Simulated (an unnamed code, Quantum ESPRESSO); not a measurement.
# Ga2Se2, 2 layers, AA' stacking against a metal electrode: the electrode's level over the Fermi level at a withheld member of a series

How the rows were computed: Quantum ESPRESSO 7.5, PBE, GBRV ultrasoft. The slab is relaxed neutral under PBE-D3(BJ), then held. ESM with bc3: vacuum below and a metal electrode about 6 Å above the top atoms. Fermi-Dirac smearing of 0.004 Ry and a dense mesh. Charges are set per cell from the starting area. The series steps the charge of the slab (positive: electrons removed).

```
charge of the slab  electrode's level over the Fermi level (eV)
     1 ×10¹³ e/cm²                                        6.266
     2 ×10¹³ e/cm²                                        7.210
     3 ×10¹³ e/cm²                                        8.133
   4.5 ×10¹³ e/cm²                                        9.502
     7 ×10¹³ e/cm²                                       11.772
     8 ×10¹³ e/cm²                                       12.681
```

To predict: What is the electrode's level over the Fermi level at 6 ×10¹³ e/cm²?

**Fit.** The rows at 4.5 ×10¹³ e/cm² and 7 ×10¹³ e/cm² give a slope of (11.772 − (9.502))/(7 − (4.5)) = 0.908, so a straight line gives 10.864 eV. A parabola through these and the row at 3 ×10¹³ e/cm² gives 10.866 eV.

**Check.** 10.864 eV. The line misses by 0.000 and the parabola by +0.002 eV. Both misses are under 5 % of the step from the nearer row.

**Limits.** Vacuum fills the gap; ions don't answer the charge; added electrons can spill towards the electrode at the most negative charges. Charges count on the starting cell, which the relaxation changed by some per cent. Members without a usable value, or on the other side of zero field or charge, are not listed.

Measured cost of this study's runs, whether or not they are used above (Quantum ESPRESSO's pw.x, SCF, PBE, GaSe, 8 atoms, k-mesh 24×24×1, cutoff 40 Ry): 10 runs, 9.5 to 14 min each, on 4 MPI ranks of Arm Neoverse V1, shared host.

[Logs are printed without paths, hosts, clocks, repeated set-up lines and the standing remarks that a program may print on its own settings, such as how far it seeks lower states.]
